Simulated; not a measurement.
# ZnBr2 (model cell, started as rutile): following an unstable mode

Aim: this structure of ZnBr2 (model cell, started as rutile) is to be tested for unstable modes, and one is followed downhill.

Calculated with an electronic-structure code; DFT PBEsol, scalar-relativistic, plane waves, PAW.

The structure was built from a prototype and need not be the compound's stable phase.

### 1. Starting point

The structure is tetragonal, space group P4_2/mnm (No. 136). The conventional cell has a = 6.378 Å, b = 6.378 Å, c = 3.710 Å, α = 90.00°, β = 90.00°, γ = 90.00°. Nearest to Zn lie 6 Br at 2.52 to 2.80 Å. Br has 3 Zn at 2.52 to 2.80 Å nearest. Farther neighbours and most contacts between anions are not listed.

### 2. The dispersion

The cell comes from relaxations at this level that are not shown. The mesh has a single point along some directions, so zone-edge points there are not solved. Linear response on a 1×1×2 q mesh gives force constants as far as a supercell of that size would.

input.yaml reads:

```yaml
crystal:
  lattice:
    - [6.3778174714, 0.0, 0.0]
    - [0.0, 6.3778174714, 0.0]
    - [0.0, 0.0, 3.7095408363]
  atoms:
    - { symbol: Zn, position: [0.0, 0.0, 0.0] }
    - { symbol: Zn, position: [0.5, 0.5, 0.5] }
    - { symbol: Br, position: [0.3103537835, 0.3103537835, 0.0] }
    - { symbol: Br, position: [0.6896462165, 0.6896462165, 0.0] }
    - { symbol: Br, position: [0.8103537835, 0.1896462165, 0.5] }
    - { symbol: Br, position: [0.1896462165, 0.8103537835, 0.5] }
kpoints:
  mp_grid: { grid: [4, 4, 6] }
hamiltonian:
  xc: pbesol
scf:
  occupations: { method: fixed }
output:
  eigenvalues: true
phonons:
  method: dfpt
  dielectric: true
  rigid_motions: translations
  raman: true
  qmesh: [1, 1, 2]
  temperatures: { t_max: 1000, t_step: 50 }
  qpath:
    path:
      - [[0.0, 0.0, 0.0], [0.0, 0.5, 0.0], [0.5, 0.5, 0.0], [0.0, 0.0, 0.0], [0.0, 0.0, 0.5], [0.0, 0.5, 0.5], [0.5, 0.5, 0.5], [0.0, 0.0, 0.5]]
      - [[0.0, 0.5, 0.0], [0.0, 0.5, 0.5]]
      - [[0.5, 0.5, 0.0], [0.5, 0.5, 0.5]]
    npoints: 10
```

The run is started by

```
$ dft run input.yaml --threads 8 --pin off --max-ram 14336MiB --backend cpu --events-out ev --progress --plain --runs-dir out
```

Numbers of over 12 decimals in the logs are rounded to 6 here.

The log of the run:

```text
Warning: phonons: the dynamical matrix that this run interpolates holds no multipole term above the dipole-dipole one, and a site of this crystal is no centre of inversion, so its interpolated transverse optical and acoustic branches and sound speeds can stay off near Gamma, and the density of states and the thermodynamics with them. What a run solves at a wave vector of phonons.qpoints, Gamma apart, where the deck admits one, is free of this, and under fd what a larger phonons.supercell samples
Engine: dft, x86_64-unknown-linux-gnu
Pseudopotentials: kind: paw
Pseudopotential: Zn, paw, valence charge 12, recommended cutoff 420 eV (normal), Zn.paw
Pseudopotential: Br, paw, valence charge 7, recommended cutoff 420 eV (normal), Br.paw
Functional definition: PBEsol
  exchange = pbesol_x
  correlation = pbesol_c
Crystal: 6 atoms, lattice volume = 150.891 Å³
Basis set: ecut = 420 eV, 2969 PW (Γ), exchange–correlation on 96×96×60 points (8 copies of the dense FFT grid, shifted against one another)
Bands: 32, of which v1, the nominal top of the filled ones, is band 26 counted from 1 (25 counted from 0)
Symmetry: 16 space group operations
k-points: 52 of 96 (irreducible under 1 space group operation, time reversal used)
Non-local potential: Zn, projectors of the file, l = 0: 2, l = 1: 2, l = 2: 3, l = 3: 1
Non-local potential: Br, projectors of the file, l = 0: 2, l = 1: 2, l = 2: 2
PAW form: soft (Blöchl's): semilocal exchange-correlation on the pseudo side does not see the compensation charge
PAW frozen core: Zn, regenerated for the run's functional, and the local potential with it (the file was generated under x = pbe(κ = 0.804, μ = 0.219515), c = pbe(β = 0.066725))
PAW frozen core: Br, regenerated for the run's functional, and the local potential with it (the file was generated under x = pbe(κ = 0.804, μ = 0.219515), c = pbe(β = 0.066725))
PAW one-centre angular grid: Zn, 590 points (default); XC on 64 Gauss nodes
PAW one-centre angular grid: Br, 110 points (default); XC on 64 Gauss nodes
Initial density: superposition of atomic densities (neutral atoms: chi_scale 0, normalization atom), corrected by the library's trained network
Initial wavefunctions: pseudopotential atomic-orbital guess
Functional: x = pbesol(κ = 0.804, μ = 0.123457), c = pbesol(β = 0.046)
SCF iter   1: F=—  HF=-17512.164432 eV  |F-HF|=—  |Δ(HF+E_count)|=         —  Δρ=3.34e-3  dr2=1.58e-2  ethr=1.77e-3  ⟨swp⟩=5.9  Hψ=7235  notcnv=0  defer=210
preconditioner: auto → Resta (q_TF=auto, 2.284 Å⁻¹)  ε∞=4.8  [insulator: Δε(μ)=1.734 eV  Ē_g=11.163 eV  n_scr=38 (ndim 8)  ℏωp=21.8 eV  f_vac=0.049  ε∞_Penn≈4.8]
SCF iter   2: F=—  HF=-17512.161998 eV  |F-HF|=—  |Δ(HF+E_count)|=   2.43e-3  Δρ=1.41e-3  dr2=4.83e-3  ethr=3.03e-5  ⟨swp⟩=2.2  Hψ=3429  notcnv=0  defer=208
SCF iter   3: F=—  HF=-17512.161338 eV  |F-HF|=—  |Δ(HF+E_count)|=   6.59e-4  Δρ=1.15e-3  dr2=1.04e-3  ethr=9.29e-6  ⟨swp⟩=2.4  Hψ=2861  notcnv=0  defer=208
SCF iter   4: F=—  HF=-17512.160890 eV  |F-HF|=—  |Δ(HF+E_count)|=   4.48e-4  Δρ=2.16e-4  dr2=4.96e-5  ethr=2.00e-6  ⟨swp⟩=2.0  Hψ=2813  notcnv=0  defer=208
SCF iter   5: F=—  HF=-17512.160902 eV  |F-HF|=—  |Δ(HF+E_count)|=   1.23e-5  Δρ=7.42e-5  dr2=1.34e-5  ethr=9.54e-8  ⟨swp⟩=2.0  Hψ=2913  notcnv=0  defer=193
SCF iter   6: F=—  HF=-17512.160900 eV  |F-HF|=—  |Δ(HF+E_count)|=   2.69e-6  Δρ=1.69e-5  dr2=5.91e-7  ethr=2.58e-8  ⟨swp⟩=2.5  Hψ=3084  notcnv=0  defer=129
SCF iter   7: F=—  HF=-17512.160901 eV  |F-HF|=—  |Δ(HF+E_count)|=   1.34e-6  Δρ=3.34e-6  dr2=2.22e-8  ethr=1.14e-9  ⟨swp⟩=2.4  Hψ=2850  notcnv=0  defer=109
SCF iter   8: F=—  HF=-17512.160901 eV  |F-HF|=—  |Δ(HF+E_count)|=   1.29e-8  Δρ=7.90e-7  dr2=1.92e-9  ethr=4.27e-11  ⟨swp⟩=2.0  Hψ=2744  notcnv=0  defer=109
SCF iter   9: F=-17512.160901 eV  HF=-17512.160901 eV  |F-HF|=1.56e-10  |Δ(HF+E_count)|=   2.22e-9  Δρ=2.01e-7  dr2=9.11e-11  ethr=1.00e-12  ⟨swp⟩=14.3  Hψ=13952  notcnv=0
SCF 1 converged in 9 iterations: F = -17512.160901 eV  dr2 = 9.11e-11
  greatest PAW one-centre occupation: 0.989 electrons in one spin orbital (limit 2), on the Zn atom at site 0 (counted from 0), in its partial waves of l = 2
DFPT response loops at Γ: preconditioner auto → Resta (q_TF=auto, 2.284 Å⁻¹)  ε∞=5.8 (no band partly filled); β = 1.00, the filter's whole step (`scf.mixing.beta` (0.50) is not read by the response loops at its default; to damp them type it under 1.00, their step now; it binds the ground state too); Broyden in place of MSR1
── the response to a field inside a basis, on 8×8×12 k-points: an SCF that follows is theirs, and a resumed run solves both again ──
Bands: 27, of which v1, the nominal top of the filled ones, is band 26 counted from 1 (25 counted from 0)
k-points: 60
Initial density: handed on by an earlier stage of this run
Initial wavefunctions: pseudopotential atomic-orbital guess (no wavefunctions were taken with the density)
Eigensolver: Dense (60 Hₖ)
SCF iter   1: F=—  HF=-17512.130995 eV  |F-HF|=—  |Δ(HF+E_count)|=         —  Δρ=2.05e-4  dr2=2.33e-5  ethr=1.00e-1
preconditioner: auto → Resta (q_TF=auto, 2.284 Å⁻¹)  ε∞=7.4  [insulator: Δε(μ)=1.873 eV  Ē_g=8.647 eV  n_scr=38 (ndim 8)  ℏωp=21.8 eV  f_vac=0.048  ε∞_Penn≈7.4]
SCF iter   2: F=—  HF=-17512.131009 eV  |F-HF|=—  |Δ(HF+E_count)|=   1.41e-5  Δρ=1.37e-4  dr2=1.22e-5  ethr=4.49e-8
SCF iter   3: F=—  HF=-17512.131015 eV  |F-HF|=—  |Δ(HF+E_count)|=   6.24e-6  Δρ=5.72e-5  dr2=2.45e-6  ethr=2.34e-8
SCF iter   4: F=—  HF=-17512.131013 eV  |F-HF|=—  |Δ(HF+E_count)|=   2.25e-6  Δρ=6.77e-6  dr2=4.41e-8  ethr=4.71e-9
SCF iter   5: F=—  HF=-17512.131013 eV  |F-HF|=—  |Δ(HF+E_count)|=   1.09e-7  Δρ=1.96e-6  dr2=6.24e-9  ethr=8.48e-11
SCF iter   6: F=—  HF=-17512.131013 eV  |F-HF|=—  |Δ(HF+E_count)|=   4.58e-9  Δρ=5.09e-7  dr2=7.70e-10  ethr=1.20e-11
SCF iter   7: F=-17512.131013 eV  HF=-17512.131013 eV  |F-HF|=6.18e-11  |Δ(HF+E_count)|=  7.60e-10  Δρ=1.49e-7  dr2=7.77e-11  ethr=1.48e-12
SCF 1 converged in 7 iterations: F = -17512.131013 eV  dr2 = 7.77e-11
  greatest PAW one-centre occupation: 0.989 electrons in one spin orbital (limit 2), on the Zn atom at site 1 (counted from 0), in its partial waves of l = 2
DFPT response loops at Γ: preconditioner auto → Resta (q_TF=auto, 2.284 Å⁻¹)  ε∞=5.7 (no band partly filled); β = 1.00, the filter's whole step (`scf.mixing.beta` (0.50) is not read by the response loops at its default; to damp them type it under 1.00, their step now; it binds the ground state too); Broyden in place of MSR1
DFPT response loops at Γ: mixed as the last ones told, above
[...]
Γ frequencies (cm⁻¹): -46.08 -46.08 -3.44 0.00 0.00 0.00 59.96 76.82 85.60 85.60 87.97 87.97 150.18 164.04 170.11 187.30 194.95 194.95
  ε∞ (high-frequency dielectric tensor):
        4.936162     0.000000     0.000000
        0.000000     4.936162     0.000000
        0.000000     0.000000     5.176417
  softest optical mode at Γ: -46.08 cm⁻¹; the repairs (sum rule, projections) moved no ω² at Γ by more than (1.32 cm⁻¹)²
  Born effective charges Z* (e; rows j = field, columns β = displacement):
    site 0:
         2.60552    0.42114    0.00000
         0.42114    2.60552    0.00000
         0.00000    0.00000    2.89768
    site 1:
         2.60552   -0.42114    0.00000
        -0.42114    2.60552    0.00000
         0.00000    0.00000    2.89768
    site 2:
        -1.30276   -0.69790    0.00000
        -0.69790   -1.30276    0.00000
         0.00000    0.00000   -1.44884
    site 3:
        -1.30276   -0.69790    0.00000
        -0.69790   -1.30276    0.00000
         0.00000    0.00000   -1.44884
    site 4:
        -1.30276    0.69790    0.00000
         0.69790   -1.30276    0.00000
         0.00000    0.00000   -1.44884
    site 5:
        -1.30276    0.69790    0.00000
         0.69790   -1.30276    0.00000
         0.00000    0.00000   -1.44884
  Z* charge neutrality: 6.474e-3 e pre-enforcement
  solved inside a basis spanned on kpoints, on 8×8×12 k-points transformed towards the longest dipole: ε∞ is read to err by 2.6e-2, Z* by 3.3e-2 e (field_mesh: kpoints solves on kpoints); Z* is corrected for what the basis lacks
  Raman tensors (in the event stream and the table raman_tensors.tsv): an entry may err by 8.8e-3 Å², one of the second-order susceptibility by 1.0e-18 pm/V (basis, points and sum rule); their sum over the sites missed zero by 1.776e-15 Å² ahead of its enforcement
  optical modes at Γ without the LO–TO term, one row a degenerate level:
      ω (cm⁻¹)  modes    IR ((D/Å)²/amu)  static Raman (Å⁴/amu)  depolarisation
        -46.08      2            10.7218                 0.0000               —
         -3.44      1             0.0000                 0.2803           0.750
         59.96      1             0.0000                 0.0000               —
         76.82      1             0.0000                 0.0000               —
         85.60      2             0.2517                 0.0000               —
         87.97      2             0.0000                 4.3397           0.750
        150.18      1             0.0000               238.2765           0.012
        164.04      1             8.3502                 0.0000               —
        170.11      1             0.0000                 0.0000               —
        187.30      1             0.0000                 8.5310           0.750
        194.95      2             3.9044                 0.0000               —
  optical modes at Γ + LO–TO along q̂ = [1.0000, 0.0000, 0.0000]:
      ω (cm⁻¹)  modes    IR ((D/Å)²/amu)  static Raman (Å⁴/amu)  depolarisation
        -46.08      1             5.3609                 0.0000               —
         -3.44      1             0.0000                 0.2803           0.750
         59.96      1             0.0000                 0.0000               —
         76.82      1             0.0000                 0.0000               —
         81.78      1             0.3218                 0.0000               —
         85.60      1             0.1259                 0.0000               —
         87.97      2             0.0000                 4.3397           0.750
        107.34      1             3.1481                 0.0000               —
        150.18      1             0.0000               238.2765           0.012
        164.04      1             8.3502                 0.0000               —
        170.11      1             0.0000                 0.0000               —
        187.30      1             0.0000                 8.5310           0.750
        194.95      1             1.9522                 0.0000               —
        215.18      1             3.9690                 0.0000               —
  optical modes at Γ + LO–TO along q̂ = [0.0000, 1.0000, 0.0000]:
      ω (cm⁻¹)  modes    IR ((D/Å)²/amu)  static Raman (Å⁴/amu)  depolarisation
        -46.08      1             5.3609                 0.0000               —
         -3.44      1             0.0000                 0.2803           0.750
         59.96      1             0.0000                 0.0000               —
         76.82      1             0.0000                 0.0000               —
         81.78      1             0.3218                 0.0000               —
         85.60      1             0.1259                 0.0000               —
         87.97      2             0.0000                 4.3397           0.750
        107.34      1             3.1481                 0.0000               —
        150.18      1             0.0000               238.2765           0.012
        164.04      1             8.3502                 0.0000               —
        170.11      1             0.0000                 0.0000               —
        187.30      1             0.0000                 8.5310           0.750
        194.95      1             1.9522                 0.0000               —
        215.18      1             3.9690                 0.0000               —
  optical modes at Γ + LO–TO along q̂ = [0.0000, 0.0000, 1.0000]:
      ω (cm⁻¹)  modes    IR ((D/Å)²/amu)  static Raman (Å⁴/amu)  depolarisation
        -46.08      2            10.7218                 0.0000               —
         -3.44      1             0.0000                 0.2803           0.750
         59.96      1             0.0000                 0.0000               —
         76.82      1             0.0000                 0.0000               —
         85.60      2             0.2517                 0.0000               —
         87.97      2             0.0000                 4.3397           0.750
        150.18      1             0.0000               238.2765           0.012
        170.11      1             0.0000                 0.0000               —
        187.30      1             0.0000                 8.5310           0.750
        194.95      2             3.9044                 0.0000               —
        222.96      1             8.3502                 0.0000               —
--- Phonons (arbitrary-q DFPT): 2 irreducible q on the 1×1×2 mesh ---
  q = [0.0000, 0.0000, 0.0000] (star 1, of the zone-centre solve; hermiticity 8.77e-6, symmetrization 4.14e-6): -46.08 -46.08 -3.44 -0.00 -0.00 -0.00 59.96 76.82 85.60 85.60 87.97 87.97 150.18 164.04 170.11 187.30 194.95 194.95
  q = [0.0000, 0.0000, -0.5000] (star 1, 4 solved perturbations in 136 linear systems a pass and spin channel, the states on 40 of 96 k-point pairs; hermiticity 2.93e-7, symmetrization 1.08e-12): -51.01 -51.01 49.98 49.98 51.78 51.78 67.32 67.32 106.37 106.37 137.38 137.38 154.98 154.98 173.51 173.51 205.29 205.29
  sum rule: each row above includes the acoustic sum rule's correction from the zone centre's row sums; it moved no ω² by more than (0.39 cm⁻¹)²
  mesh force constants: q→R imaginary residual 0.00e0; ASR residual 3.614e-5 → 0.000e0 eV/Å²; symmetrization residual 4.441e-15 eV/Å²
  interpolated dispersion: 94 rows × 18 modes
  density of states and harmonic sums: on the 10×10×18 q-mesh, interpolated from the force constants of a 1×1×2 supercell (with the dipole–dipole term)
  largest difference from the sums on the solved wave vectors: F 6.83e-1 eV, S 9.12e-4 and C_V 2.29e-4 eV/K
  zero-point energy: 0.113567 eV/cell   skipped modes (ω ≤ 0): 285, of them read as no rigid motion or as one in doubt: 282 (1.337e0 modes/cell left out, lowest -52.48 cm⁻¹)   left out of the sums: 7.44e-2 of the cell's modes: C_V's classical limit lies that fraction below 3 k_B per atom; for a crystal, a wire or a layer, F and S can be off by more, and a phonons.interpolated_qmesh denser along its periods is the remedy for the sampling
[key lines of the parts left out:]
SCF converged after 9 iterations
Free energy (F): -17512.160901 eV
Fermi energy:    3.815383 eV
```

Run time: 3.2 min. Hardware: 8 threads of Intel Xeon 6975P-C (Granite Rapids), shared host; peak memory 3.6 GiB.

The column dr2 measures how far the density is from self-consistency, as an energy; F and HF (Harris–Foulkes) agree once it is small.

Numbers from this step:

- gap on the k-mesh: 1.788 eV
- volume per atom: 25.15 Å³
- sum-rule residual before enforcement: 3.61e-5 eV/Å²
- miss of the charge sum rule: 0.006474 e
- estimated error of the dielectric tensor: 0.02650
- estimated error of the Born charges: 0.03295 e
- point group: 4/mmm
- highest optical mode at the zone centre (no LO-TO term): 194.9 cm⁻¹
- lowest optical zone-centre mode: -46.08 cm⁻¹
- mean high-frequency dielectric constant: 5.016
- largest Born charge (third of the trace): 2.703 e
- top of the zone-centre spectrum with the field: 223.0 cm⁻¹
- lowest mode on the q mesh (acoustic modes at Γ apart): -51.01 cm⁻¹
- highest frequency at a solved wavevector (no LO-TO term at Γ): 205.3 cm⁻¹

Frequencies (cm⁻¹) solved at each irreducible wavevector; negative means imaginary. Frequencies by wavevector, by row:

| q in reciprocal lattice units | star | mode 1 | mode 2 | mode 3 | mode 4 | mode 16 | mode 17 | mode 18 |
| --- | --- | --- | --- | --- | --- | --- | --- | --- |
| 0 0 0 | 1 | -46.1 | -46.1 | -3.4 | 0 | 187.3 | 194.9 | 194.9 |
| 0 0 -0.5 | 1 | -51 | -51 | 50 | 50 | 173.5 | 205.3 | 205.3 |

Symmetry leaves 2 wavevectors to solve. The lowest mode among them, the acoustic zeros apart, lies at q = (0, 0, -0.5) and is imaginary, 51.0i cm⁻¹, so the energy falls along it.

The log warns of the k mesh: “the force constants stand on the 4×4×6 k-mesh, whose period is 9.90 times the interband length at k = (0.0000, 0.0000, 0.0000), direct gap 1.788 eV, under 14: take them and everything formed from them as unconverged”.

### 3. The mode frozen in, largest atomic shift 0 Å

The mode followed lies at q = (0, 0, -0.5) with frequency 51.0i cm⁻¹ and is 2-fold degenerate, the softest among the wavevectors solved. At small amplitude the distorted cell has space group no. 96 by a symmetry search on the positions. The undistorted cell that holds it gives the zero of energy on the same k mesh.

System of this step: ZnBr2 (model cell, started as rutile). Symmetry: P4_2/mnm, No. 136, tetragonal system. Conventional cell: a = 6.378 Å, b = 6.378 Å, c = 3.710 Å, α = 90.00°, β = 90.00°, γ = 90.00°. Nearest to Zn lie 6 Br at 2.52 to 2.80 Å. Br has 3 Zn at 2.52 to 2.80 Å nearest. Farther neighbours and most contacts between anions are not listed.

input.yaml reads:

```yaml
crystal:
  lattice:
    - [6.3778174714, 0.0, 0.0]
    - [0.0, 6.3778174714, 0.0]
    - [0.0, 0.0, 7.4190816726]
  atoms:
    - { symbol: Zn, position: [0.0, 0.0, 0.0] }
    - { symbol: Zn, position: [0.0, 0.0, 0.5] }
    - { symbol: Zn, position: [0.5, 0.5, 0.25] }
    - { symbol: Zn, position: [0.5, 0.5, 0.75] }
    - { symbol: Br, position: [0.3103537835, 0.3103537835, 0.0] }
    - { symbol: Br, position: [0.3103537835, 0.3103537835, 0.5] }
    - { symbol: Br, position: [0.6896462165, 0.6896462165, 0.0] }
    - { symbol: Br, position: [0.6896462165, 0.6896462165, 0.5] }
    - { symbol: Br, position: [0.8103537835, 0.1896462165, 0.25] }
    - { symbol: Br, position: [0.8103537835, 0.1896462165, 0.75] }
    - { symbol: Br, position: [0.1896462165, 0.8103537835, 0.25] }
    - { symbol: Br, position: [0.1896462165, 0.8103537835, 0.75] }
kpoints:
  mp_grid: { grid: [4, 4, 4] }
hamiltonian:
  xc: pbesol
scf:
  occupations: { method: gaussian, width: 0.02 }
output:
  forces: true
  stress: true
  eigenvalues: true
```

The log of the run:

```text
[...]
Crystal: 12 atoms, lattice volume = 301.783 Å³
Basis set: ecut = 420 eV, 5909 PW (Γ), exchange–correlation on 90×90×100 points (8 copies of the dense FFT grid, shifted against one another)
Bands: 64, of which v1, the nominal top of the filled ones, is band 52 counted from 1 (51 counted from 0)
Symmetry: 32 space group operations
[...]
k-points: 18 of 64
[...]
k-point 0: bands = [... 48 lower, 3.4184, 3.4923, 3.4923, 3.8151, 5.6035, 7.3239, 7.3239, 8.3715, ... 4 higher]
  k-point 1: bands = [... 48 lower, 3.1244, 3.5285, 3.5285, 3.7336, 6.2225, 6.8790, 8.1804, 8.8756, ... 4 higher]
  k-point 2: bands = [... 48 lower, 3.4210, 3.4210, 3.4812, 3.4812, 6.7399, 6.7399, 9.0808, 9.0808, ... 4 higher]
  k-point 17: bands = [... 48 lower, 3.3703, 3.3703, 3.3703, 3.3703, 7.5982, 7.5982, 7.5982, 7.5982, ... 4 higher]
[key lines of the parts left out:]
SCF converged after 8 iterations
Free energy (F): -35024.324666 eV
Fermi energy:    4.709339 eV
P = ⅓ Tr σ = -0.0037 GPa (-0.037 kbar)
```

Run time: 4.1 s. Hardware: 8 threads; peak memory 1.3 GiB; 24 s of CPU time.

Numbers from this step:

```yaml
pressure: -0.003726 GPa
energy_from_the_undistorted_cell: 0 meV/atom
```

At this level the gap is 1.79 eV on the k-mesh of the self-consistent run, which can miss the band edges.

[end of part 1 of 2]

[Logs are printed without paths, hosts, clocks, repeated set-up lines and the standing remarks that a program may print on its own settings, such as how far it seeks lower states.]

[Hosts, paths, dates, database ids (printed as entryN), source tags and the programs' standing remarks are cut or masked in the printed files.]
